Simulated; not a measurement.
# CdCl2 (model cell, started as fluorite): a soft mode frozen in, part 2 of 3

Which phase does CdCl2 (model cell, started as fluorite) fall into along its unstable mode, and how much energy does it gain?

DFT LDA, scalar-relativistic, plane waves, PAW.

So far, highest frequency on the path or at a solved wavevector (cm⁻¹): step 2 (phonons on a q mesh) 265. Also lowest frequency on the path (cm⁻¹): step 2 -149.

The structure was built from a prototype and need not be the compound's stable phase.

**4. The mode frozen in, largest atomic shift 0.45 Å**

The atoms are moved along the unstable eigenvector, the largest shift by 0.45 Å, with the cell fixed.

The input, input.yaml:

```yaml
crystal:
  lattice:
    - [0.0, -3.184284309, -3.184284309]
    - [0.0, 3.184284309, -3.184284309]
    - [6.3685686179, 0.0, 0.0]
  atoms:
    - { symbol: Cd, position: [0.5, 0.5, 0.5] }
    - { symbol: Cd, position: [0.0, 1.0, 0.0] }
    - { symbol: Cl, position: [0.0, 0.5, 0.6793404803] }
    - { symbol: Cl, position: [0.5, 0.0, 0.3206595197] }
    - { symbol: Cl, position: [0.0, 0.5, 0.1793404803] }
    - { symbol: Cl, position: [0.5, 0.0, 0.8206595197] }
kpoints:
  mp_grid: { grid: [6, 6, 4] }
hamiltonian:
  xc: lda
scf:
  occupations: { method: gaussian, width: 0.02 }
output:
  forces: true
  stress: true
  eigenvalues: true
```

Command:

```bash
> dft run input.yaml --threads 4 --pin off --max-ram 7168MiB --backend cpu --events-out ev --progress --plain --runs-dir out
```

Numbers of over 12 decimals in the logs are rounded to 6 here.

The program printed:

```text
[...]
Crystal: 6 atoms, lattice volume = 129.150 Å³
Basis set: ecut = 420 eV, 2509 PW (Γ)
Bands: 41, of which v1, the nominal top of the filled ones, is band 34 counted from 1 (33 counted from 0)
Symmetry: 16 space group operations
[...]
k-points: 30 of 144
[...]
k-point 0: bands = [... 30 lower, 5.4435, 5.4435, 5.7195, 5.8850, 8.0941, 8.9994, 11.7253, 12.7538, ... 2 higher]
  k-point 1: bands = [... 30 lower, 5.0448, 5.4626, 5.4626, 5.6876, 8.6323, 9.0799, 11.4730, 12.1178, ... 2 higher]
  k-point 2: bands = [... 30 lower, 5.1896, 5.1896, 5.4635, 5.4635, 9.1262, 9.1262, 11.4191, 11.4191, ... 2 higher]
  k-point 29: bands = [... 30 lower, 5.3754, 5.3754, 5.7205, 5.7205, 11.2366, 11.2366, 14.2937, 14.2937, ... 2 higher]
[key lines of the parts left out:]
SCF converged after 7 iterations
Free energy (F): -20417.695326 eV
Fermi energy:    7.003917 eV
P = ⅓ Tr σ = 1.4660 GPa (14.660 kbar)
```

Elapsed: 1.7 s, on 4 threads of Intel Xeon Platinum 8488C (Sapphire Rapids), shared host; peak memory 0.52 GiB; 5.9 s of CPU time.

This step gave:

```
pressure                         : 1.466 GPa
gap on the k-mesh                : 2.181 eV
energy from the undistorted cell : -83.01 meV/atom
```

The energy, extrapolated to zero smearing, is -83.01 meV/atom against the undistorted cell.

The run ends at a pressure of 1.47 GPa, with forces up to 0.075 eV/Å.

**5. Energy along the mode, all amplitudes (two of the runs are shown above)**

An imaginary frequency means negative curvature, so the energy should fall and then rise again as anharmonic terms take over.

This step gave:

* depth at the lowest point sampled: 83.01 meV/atom
* largest atomic shift at that point: 0.45 Å

Energy from the parent against largest atomic shift:

```
largest atomic shift (Å)  energy from the parent (meV/atom)
                   0.000                                  0
                   0.040                              -1.54
                   0.080                              -6.03
                   0.140                              -17.4
                   0.220                              -37.8
                   0.320                              -63.6
                   0.450                              -83.0
                   0.600                              -69.1
```

Displacement at unit largest shift by atom:

```
atom  x (Å)  y (Å)  z (Å)  size
 Cd1   0.00   0.00   0.00  0.00
 Cd2   0.00   0.00   0.00  0.00
 Cl3  -1.00   0.00   0.00  1.00
 Cl4   1.00   0.00   0.00  1.00
 Cl5  -1.00   0.00   0.00  1.00
 Cl6   1.00   0.00   0.00  1.00
```

The lowest of the steps tried is at 0.45 Å, 83.0 meV/atom below the parent; the bottom of the well need not coincide with a step.

**6. Relaxing from the distorted cell**

Starting from the lowest point found, all atoms and the cell are let go, so that strain and other modes of the same symmetry can join in.

input.yaml: that of step 4 with these lines changed.

```diff
@@ -17,3 +17,3 @@
 scf:
-  occupations: { method: gaussian, width: 0.02 }
+  occupations: { method: fixed }
 output:
@@ -22 +22,10 @@
   eigenvalues: true
+  write_density: true
+  write_potential: true
+  elf: true
+  volumetric_format: npy
+relax:
+  adjacent_minimum: "off"
+  f_tol: 0.002
+  max_steps: 120
+  cell: { stress_tol: 0.03 }
```

The program printed:

```text
[...]
Crystal: 6 atoms, lattice volume = 129.150 Å³
Basis set: ecut = 420 eV, 2509 PW (Γ)
Bands: 41, of which v1, the nominal top of the filled ones, is band 34 counted from 1 (33 counted from 0)
Symmetry: 16 space group operations
[...]
k-points: 30 of 144
[...]
SCF iter   1: F=—  HF=-20417.726678 eV  |F-HF|=—  |Δ(HF+E_count)|=         —  Δρ=9.00e-3  dr2=8.91e-2  ethr=1.77e-3  ⟨swp⟩=4.9  Hψ=3992  notcnv=0  defer=150
[...]
SCF iter   7: F=-20417.695326 eV  HF=-20417.695326 eV  |F-HF|=3.33e-9  |Δ(HF+E_count)|=   1.66e-7  Δρ=3.76e-6  dr2=1.74e-8  ethr=1.47e-10  ⟨swp⟩=14.8  Hψ=9147  notcnv=0
SCF 1 converged in 7 iterations: F = -20417.695326 eV  dr2 = 1.74e-8
[...]
relax step   1: F+E_penalty+E_count = -20417.69532568 eV  Δ(F+E_penalty+E_count) = +0.000e0 eV  max|allowed force component| = 7.534e-2 eV/Å  Δτ_max = 0.0000 Å  P = +1.466 GPa  Ω = 129.150 Å³  (7 SCF iters, dr2 threshold 1.00e-7 eV, accepted)
Crystal: 6 atoms, lattice volume = 133.750 Å³
Basis set: ecut = 420 eV, 2599 PW (Γ)
[...]
iter 1 solved again at ethr=1.22e-5 eV; its pass at ethr=3.10e-3 eV (dr2=8.26e-3 eV) is discarded
[...]
SCF iter   6: F=-20417.853479 eV  HF=-20417.853479 eV  |F-HF|=7.10e-8  |Δ(HF+E_count)|=   6.05e-7  Δρ=7.21e-6  dr2=7.60e-8  ethr=8.82e-10  ⟨swp⟩=14.1  Hψ=9295  notcnv=0
SCF 2 converged in 6 iterations: F = -20417.853479 eV  dr2 = 7.60e-8
relax step   2: F+E_penalty+E_count = -20417.85347902 eV  Δ(F+E_penalty+E_count) = -1.582e-1 eV  max|allowed force component| = 1.130e-1 eV/Å  Δτ_max = 0.0291 Å  P = -0.233 GPa  Ω = 133.750 Å³  energy of the carried Pulay correction = -3.938e-4 eV  (6 SCF iters, dr2 threshold 6.00e-7 eV, accepted)
Crystal: 6 atoms, lattice volume = 135.570 Å³
Basis set: ecut = 420 eV, 2679 PW (Γ)
[...]
SCF iter   5: F=-20417.917642 eV  HF=-20417.917642 eV  |F-HF|=1.18e-7  |Δ(HF+E_count)|=   6.87e-7  Δρ=1.42e-5  dr2=3.67e-7  ethr=8.82e-10  ⟨swp⟩=12.1  Hψ=9750  notcnv=0
SCF 3 converged in 5 iterations: F = -20417.917642 eV  dr2 = 3.67e-7
relax step   3: F+E_penalty+E_count = -20417.91764171 eV  Δ(F+E_penalty+E_count) = -6.416e-2 eV  max|allowed force component| = 9.946e-2 eV/Å  Δτ_max = 0.0265 Å  P = -0.351 GPa  Ω = 135.570 Å³  energy of the carried Pulay correction = -5.458e-4 eV  (5 SCF iters, dr2 threshold 6.00e-7 eV, accepted)
[...]
relax step   4: F+E_penalty+E_count = -20417.93998514 eV  Δ(F+E_penalty+E_count) = -2.234e-2 eV  max|allowed force component| = 9.339e-2 eV/Å  Δτ_max = 0.0583 Å  P = +0.565 GPa  Ω = 136.686 Å³  energy of the carried Pulay correction = -6.380e-4 eV  (6 SCF iters, dr2 threshold 6.00e-7 eV, accepted)
[...]
relax step   5: F+E_penalty+E_count = -20417.94452361 eV  Δ(F+E_penalty+E_count) = -4.538e-3 eV  max|allowed force component| = 8.628e-3 eV/Å  Δτ_max = 0.0130 Å  P = -0.181 GPa  Ω = 138.038 Å³  energy of the carried Pulay correction = -7.486e-4 eV  (5 SCF iters, dr2 threshold 6.00e-7 eV, accepted)
[...]
relax step   6: F+E_penalty+E_count = -20417.94486413 eV  Δ(F+E_penalty+E_count) = -3.405e-4 eV  max|allowed force component| = 5.244e-4 eV/Å  Δτ_max = 0.0012 Å  P = -0.004 GPa  Ω = 137.531 Å³  energy of the carried Pulay correction = -7.073e-4 eV  (4 SCF iters, dr2 threshold 9.95e-8 eV, accepted)
[...]
relax step   7: F+E_penalty+E_count = -20417.94946533 eV  Δ(F+E_penalty+E_count) = -4.601e-3 eV  max|allowed force component| = 4.476e-4 eV/Å  Δτ_max = 0.0000 Å  P = +0.075 GPa  Ω = 137.531 Å³  stress off target by 2.02e-1 GPa  SCF on the basis re-selected at this cell (its energy is not comparable with the rows above)  (7 SCF iters)
[...]
relax step   8: F+E_penalty+E_count = -20417.95018540 eV  Δ(F+E_penalty+E_count) = -7.201e-4 eV  max|allowed force component| = 1.151e-3 eV/Å  Δτ_max = 0.0031 Å  P = +0.024 GPa  Ω = 137.983 Å³  energy of the carried Pulay correction = -3.533e-5 eV  (5 SCF iters, dr2 threshold 1.02e-7 eV, accepted)
[...]
relax step   9: F+E_penalty+E_count = -20417.95033430 eV  Δ(F+E_penalty+E_count) = -1.489e-4 eV  max|allowed force component| = 1.139e-3 eV/Å  Δτ_max = 0.0030 Å  P = -0.000 GPa  Ω = 138.318 Å³  energy of the carried Pulay correction = -6.217e-5 eV  (5 SCF iters, dr2 threshold 1.50e-8 eV, accepted)
[...]
SCF iter   1: F=—  HF=-20417.950402 eV  |F-HF|=—  |Δ(HF+E_count)|=         —  Δρ=1.28e-5  dr2=3.56e-8  ethr=1.97e-7  ⟨swp⟩=3.0  Hψ=7088  notcnv=0  defer=150
eigensolver tolerance schedule: the retry pair's looser diagonalisation over-reported the residual by 3765.85 of it (diagonalisation noise at 0.32 of the residual, at the tolerance the schedule requests for it); recorded, not acted on — ethr = c·dr2/N_el stays at c = 1.0e-1
[...]
SCF iter   2: F=—  HF=-20417.950397 eV  |F-HF|=—  |Δ(HF+E_count)|=   5.72e-6  Δρ=6.20e-6  dr2=8.96e-9  ethr=5.24e-11  ⟨swp⟩=3.0  Hψ=2455  notcnv=0  defer=145
[...]
SCF iter   5: F=-20417.950397 eV  HF=-20417.950397 eV  |F-HF|=3.64e-12  |Δ(HF+E_count)|=  6.18e-11  Δρ=6.29e-8  dr2=8.83e-12  ethr=1.00e-12  ⟨swp⟩=11.9  Hψ=6940  notcnv=0
SCF 10 converged in 5 iterations: F = -20417.950397 eV  dr2 = 8.83e-12
relax step  10: F+E_penalty+E_count = -20417.95039652 eV  Δ(F+E_penalty+E_count) = -6.222e-5 eV  max|allowed force component| = 1.142e-3 eV/Å  Δτ_max = 0.0000 Å  P = -0.001 GPa  Ω = 138.318 Å³  stress off target by 7.57e-3 GPa  SCF on the basis re-selected at this cell (its energy is not comparable with the rows above)  (5 SCF iters)
[...]
SCF converged after 5 iterations
Free energy (F): -20417.950397 eV
[...]
Internal energy: -20417.950397 eV  (E = F + TS)
E sigma→0 (E₀):  -20417.950397 eV
Fermi energy:    4.750753 eV
[...]
--- Forces (eV/Å), atoms counted from 1 ---
  atom   1  Cd    -0.00000000     0.00000000     0.00000000
  atom   2  Cd     0.00000000    -0.00000000    -0.00000000
  atom   3  Cl     0.00114169    -0.00000000    -0.00000000
  atom   4  Cl    -0.00114169     0.00000000    -0.00000000
  atom   5  Cl     0.00114169    -0.00000000     0.00000000
  atom   6  Cl    -0.00114169     0.00000000     0.00000000
  max |Σ_I F_I| component: 5.20e-18 eV/Å
--- Stress (GPa, compression-positive) ---
        0.007570      -0.000000      -0.000000
       -0.000000      -0.005495      -0.000000
       -0.000000      -0.000000      -0.005495
  P = ⅓ Tr σ = -0.0011 GPa (-0.011 kbar)
--- Band table (eV; the first three rows and the last of 30) ---
  k-point 0: bands = [... 30 lower, 3.7167, 4.5016, 4.6525, 4.6525, 7.2735, 8.8221, 10.5872, 11.8507, ... 3 higher]
  k-point 1: bands = [... 30 lower, 4.0939, 4.3466, 4.6400, 4.6400, 7.7437, 8.7905, 10.6035, 11.3242, ... 3 higher]
  k-point 2: bands = [... 30 lower, 4.2699, 4.2699, 4.6193, 4.6193, 8.4878, 8.4878, 10.7322, 10.7322, ... 3 higher]
  k-point 29: bands = [... 30 lower, 4.2157, 4.2157, 4.4829, 4.4829, 10.5918, 10.5918, 12.9162, 12.9162, ... 3 higher]
--- Relaxed structure (8 steps of the walk, 8 accepted, 2 SCFs on fresh bases) ---
  F+E_penalty+E_count = -20417.95039652 eV   max|allowed force component| = 1.142e-3 eV/Å   (the final SCF, on the basis selected at the relaxed cell)
  cell:  # Å, volume = 138.3183 Å³
    - [9.947738524704149e-18, -3.078684, -3.078684]
    - [9.947738524704072e-18, 3.078684, -3.078684]
    - [7.296579, 0, -1.9895477049095813e-17]
  atoms:
    - { symbol: Cd, position: [0.500000, 0.500000, 0.5] }
    - { symbol: Cd, position: [0.0, 1.000000, 0] }
    - { symbol: Cl, position: [0.0, 0.500000, 0.662733] }
    - { symbol: Cl, position: [0.500000, 0.0, 0.337267] }
    - { symbol: Cl, position: [0.0, 0.500000, 0.162733] }
    - { symbol: Cl, position: [0.500000, 0.0, 0.837267] }
```

It took 19 s on 4 threads; peak memory 0.56 GiB.

Relaxation path:

```
step  energy less that of the first step (eV)  largest force component (eV/Å)  pressure (GPa)  volume (Å³)
   1                                   0.0000                          0.0753            1.47       129.15
   2                                  -0.1582                          0.1130           -0.23       133.75
   3                                  -0.2223                          0.0995           -0.35       135.57
   4                                  -0.2447                          0.0934            0.57       136.69
   5                                  -0.2492                          0.0086           -0.18       138.04
   6                                  -0.2495                          0.0005            0.00       137.53
  7*                                  -0.2541                          0.0004            0.07       137.53
   8                                  -0.2549                          0.0012            0.02       137.98
   9                                  -0.2550                          0.0011            0.00       138.32
 10*                                  -0.2551                          0.0011            0.00       138.32
```

Relaxation steps marked * repeat the geometry before them on a plane-wave basis chosen anew for their cell, so energy and pressure can jump there.

Forces are held to the 16 operations that the run works with; a distortion that breaks them can't arise in this run.

```
     cell as run  before  after   change
           a (Å)   4.503  4.354   -3.3 %
           b (Å)   4.503  4.354   -3.3 %
           c (Å)   6.369  7.297  +14.6 %
volume (Å³/atom)   21.53  23.05   +7.1 %
```

The atoms that moved most (Å, as changes of fractional coordinates times the final cell):

```
atom      dx     dy     dz  length
 Cl4   0.121  0.000  0.000   0.121
 Cl5  -0.121  0.000  0.000   0.121
 Cl3  -0.121  0.000  0.000   0.121
 Cl6   0.121  0.000  0.000   0.121
```

This step gave:

```
pressure          : -0.001140 GPa
gap on the k-mesh : 2.523 eV
volume per atom   : 23.05 Å³
```

Electrostatic potential energy in the ac plane at fractional y = 0.500, with atoms of Cd and Cl within 0.2 Å of it. With pseudopotentials it is smooth inside the atoms' cores, unlike the true potential.

Ten even steps from '_' (-45 eV) to '@' (12 eV), each cell a mean:
```
@@@@@@@@@@@@@@@@@@@@@@@@@@@@
@@@@@@@@@@@@@@@@@@@@@@@@@@@@
@@@@@@@@@@@@@@@@@@@@@@@@@@@@
@@@@@@@@@@@@@@@@@@@@@@@@@@@@
%%%%@@@@@@@@@@@@@@@@@@@@@@%%
::==##@@@@@@@@@@@@@@@@%%**--
__..++%%@@@@@@@@@@@@@@##--__
____--%%@@%%%%%%%%@@%%##..__
__..++%%%%##**++**##%%##--__
--==##%%##++======**##%%**==
%%%%%%%%**==--::--++##%%%%%%
@@@@@@%%**==--::--++##%%@@@@
@@@@@@%%**====--==++##@@@@@@
@@@@@@@@%%**++++++##%%@@@@@@
@@@@@@@@@@%%######%%@@@@@@@@
@@@@@@@@@@@@@@@@@@@@@@@@@@@@
++**%%@@@@@@@@@@@@@@@@@@%%**
..::**@@@@@@@@@@@@@@@@%%==..
____==%%@@@@@@@@@@@@@@##::__
____==%%@@@@@@@@@@@@@@##::__
..::**@@@@@@@@@@@@@@@@%%++::
**##%%@@@@@@@@@@@@@@@@@@%%**
@@@@@@@@@@@@@@@@@@@@@@@@@@@@
```
Columns run along a (4.4 Å; values clipped at the 3rd and 97th percentile), rows up along c (7.3 Å). Atoms in or near the plane, at fractional coordinates: Cd at (0.50, 0.50), Cl at (0.00, 0.66), Cl at (0.00, 0.16).

Valence density in the ac plane at fractional y = 0.500, with atoms of Cd and Cl within 0.2 Å of it. It is the smooth field of the valence electrons, not physical close to the nuclei.

Values in e/Å³, 23 rows by 14 columns, each cell a mean:
```
 0  0  0  0  0  0  0  0  0  0  0  0  0  0
 0  0  0  0  0  0  0  0  0  0  0  0  0  0
 0  0  0  0  0  0  0  0  0  0  0  0  0  0
 0  0  0  0  0  0  0  0  0  0  0  0  0  0
 1  1  0  0  0  0  0  0  0  0  0  0  0  1
 2  1  1  0  0  0  0  0  0  0  0  0  1  1
 1  2  1  0  0  0  0  0  0  0  0  1  1  1
 0  1  1  1  0  0  0  0  0  0  0  1  2  1
 1  2  1  1  0  1  1  2  1  0  0  1  1  2
 1  1  1  0  1  2  6  8  5  1  1  1  1  1
 1  1  0  0  1  6 16 20 13  3  1  0  0  1
 0  0  0  0  1  7 18 23 14  4  1  0  0  0
 0  0  0  0  1  4 10 13  8  2  0  0  0  0
 0  0  0  0  0  1  2  3  2  1  0  0  0  0
 0  0  0  0  0  0  0  1  0  0  0  0  0  0
 0  0  0  0  0  0  0  0  0  0  0  0  0  0
 1  1  1  0  0  0  0  0  0  0  0  0  1  1
 2  2  1  0  0  0  0  0  0  0  0  1  1  2
 0  1  1  1  0  0  0  0  0  0  0  1  2  1
 1  1  1  1  0  0  0  0  0  0  0  1  2  1
 2  2  1  0  0  0  0  0  0  0  0  1  1  2
 1  1  0  0  0  0  0  0  0  0  0  0  1  1
 0  0  0  0  0  0  0  0  0  0  0  0  0  0
```
Columns run along a (4.4 Å), rows up along c (7.3 Å). Atoms in or near the plane, at fractional coordinates: Cd at (0.50, 0.50), Cl at (0.00, 0.66), Cl at (0.00, 0.16).

ELF in the ac plane at fractional y = 0.500, with atoms of Cd and Cl within 0.2 Å of it. It is the smooth field of the valence electrons, not physical close to the nuclei.

Values, 23 rows by 14 columns, each cell a mean:
```
0.27 0.24 0.17 0.08 0.03 0.01 0.01 0.00 0.01 0.01 0.04 0.11 0.20 0.26
0.06 0.05 0.04 0.02 0.01 0.01 0.01 0.01 0.01 0.01 0.01 0.03 0.04 0.05
0.15 0.12 0.07 0.03 0.01 0.01 0.01 0.01 0.01 0.01 0.02 0.04 0.09 0.13
0.63 0.57 0.39 0.17 0.04 0.01 0.01 0.01 0.01 0.02 0.07 0.24 0.47 0.60
0.86 0.83 0.70 0.42 0.13 0.03 0.02 0.01 0.02 0.05 0.21 0.53 0.76 0.84
0.86 0.86 0.82 0.63 0.29 0.07 0.03 0.03 0.04 0.12 0.42 0.72 0.84 0.86
0.60 0.74 0.83 0.71 0.37 0.11 0.07 0.07 0.08 0.17 0.51 0.78 0.81 0.69
0.28 0.61 0.83 0.73 0.34 0.13 0.14 0.16 0.13 0.16 0.49 0.80 0.78 0.49
0.58 0.75 0.84 0.62 0.21 0.21 0.31 0.35 0.28 0.17 0.33 0.75 0.83 0.69
0.81 0.84 0.78 0.40 0.18 0.36 0.50 0.55 0.47 0.28 0.20 0.56 0.82 0.83
0.79 0.75 0.52 0.20 0.26 0.51 0.72 0.81 0.66 0.41 0.20 0.28 0.64 0.77
0.51 0.44 0.24 0.16 0.30 0.53 0.76 0.86 0.69 0.44 0.23 0.16 0.32 0.47
0.13 0.12 0.10 0.14 0.27 0.45 0.59 0.66 0.55 0.39 0.21 0.11 0.10 0.12
0.06 0.06 0.05 0.09 0.17 0.30 0.39 0.42 0.37 0.25 0.14 0.07 0.05 0.06
0.36 0.29 0.14 0.07 0.09 0.16 0.21 0.23 0.19 0.13 0.08 0.08 0.20 0.32
0.80 0.75 0.56 0.25 0.07 0.07 0.09 0.10 0.08 0.06 0.11 0.35 0.66 0.78
0.88 0.88 0.83 0.61 0.24 0.06 0.04 0.04 0.04 0.09 0.37 0.72 0.86 0.89
0.80 0.86 0.89 0.81 0.50 0.12 0.03 0.02 0.04 0.23 0.64 0.86 0.89 0.84
0.38 0.70 0.89 0.85 0.66 0.23 0.03 0.01 0.07 0.40 0.75 0.88 0.85 0.59
0.38 0.69 0.87 0.84 0.68 0.27 0.04 0.01 0.08 0.44 0.75 0.87 0.84 0.58
0.75 0.82 0.86 0.79 0.59 0.22 0.03 0.01 0.07 0.36 0.68 0.83 0.85 0.80
0.82 0.82 0.77 0.64 0.39 0.11 0.02 0.01 0.03 0.20 0.49 0.70 0.80 0.82
0.70 0.67 0.56 0.37 0.16 0.03 0.01 0.00 0.01 0.06 0.23 0.45 0.61 0.69
```
Columns run along a (4.4 Å), rows up along c (7.3 Å). Atoms in or near the plane, at fractional coordinates: Cd at (0.50, 0.50), Cl at (0.00, 0.66), Cl at (0.00, 0.16).

The distorted start has space group P4_2/nmc; the relaxation ends in P4_2/nmc.

**7. The new phase in its own primitive cell**

The relaxed structure is symmetrised, reduced to its primitive cell and relaxed tightly, as its phonons need.

The input, input.yaml:

```yaml
crystal:
  lattice:
    - [4.3539170282, 0.0, 0.0]
    - [0.0, 4.3539170282, 0.0]
    - [0.0, 0.0, 7.2965788294]
  atoms:
    - { symbol: Cd, position: [0.5, 0.5, 0.5] }
    - { symbol: Cd, position: [0.0, 0.0, 0.0] }
    - { symbol: Cl, position: [0.0, 0.5, 0.6627330073] }
    - { symbol: Cl, position: [0.5, 0.0, 0.3372669927] }
    - { symbol: Cl, position: [0.0, 0.5, 0.1627330073] }
    - { symbol: Cl, position: [0.5, 0.0, 0.8372669927] }
kpoints:
  mp_grid: { grid: [6, 6, 4] }
hamiltonian:
  xc: lda
scf:
  occupations: { method: fixed }
output:
  forces: true
  stress: true
  eigenvalues: true
relax:
  adjacent_minimum: "off"
  f_tol: 0.001
  max_steps: 60
  cell: { stress_tol: 0.01 }
```

The program printed:

```text
[...]
Crystal: 6 atoms, lattice volume = 138.318 Å³
Basis set: ecut = 420 eV, 2681 PW (Γ)
Bands: 41, of which v1, the nominal top of the filled ones, is band 34 counted from 1 (33 counted from 0)
Symmetry: 16 space group operations
[...]
k-points: 30 of 144
[...]
cell:  # Å, volume = 138.2879 Å³
    - [4.353251, 0, 0.0]
    - [0, 4.353251, 0.0]
    - [0.0, 0.0, 7.297209]
  atoms:
    - { symbol: Cd, position: [0.5, 0.5, 0.500000] }
    - { symbol: Cd, position: [0, 0, 0] }
    - { symbol: Cl, position: [0, 0.5, 0.662812] }
    - { symbol: Cl, position: [0.5, 0, 0.337188] }
    - { symbol: Cl, position: [0, 0.5, 0.162812] }
    - { symbol: Cl, position: [0.5, 0, 0.837188] }
[key lines of the parts left out:]
SCF converged after 4 iterations
Free energy (F): -20417.950394 eV
Fermi energy:    4.754331 eV
P = ⅓ Tr σ = 0.0046 GPa (0.046 kbar)
```

It took 6.9 s on 4 threads; peak memory 0.56 GiB; 25 s of CPU time.

Little changed from the start: no atom moved by 0.005 Å and no cell edge by 0.1 %.

This step gave:

```yaml
pressure: 0.004631 GPa
direct_gap_on_mesh: 2.621 eV
```

The largest force component left is 0.66 meV/Å and the pressure is 0.005 GPa, within the tolerances set. The cell now holds 23.05 Å³/atom.

[end of part 2 of 3]

[Logs are printed without paths, hosts, clocks, repeated set-up lines and the standing remarks that a program may print on its own settings, such as how far it seeks lower states.]

[Hosts, paths, dates, database ids (printed as entryN), source tags and the programs' standing remarks are cut or masked in the printed files.]
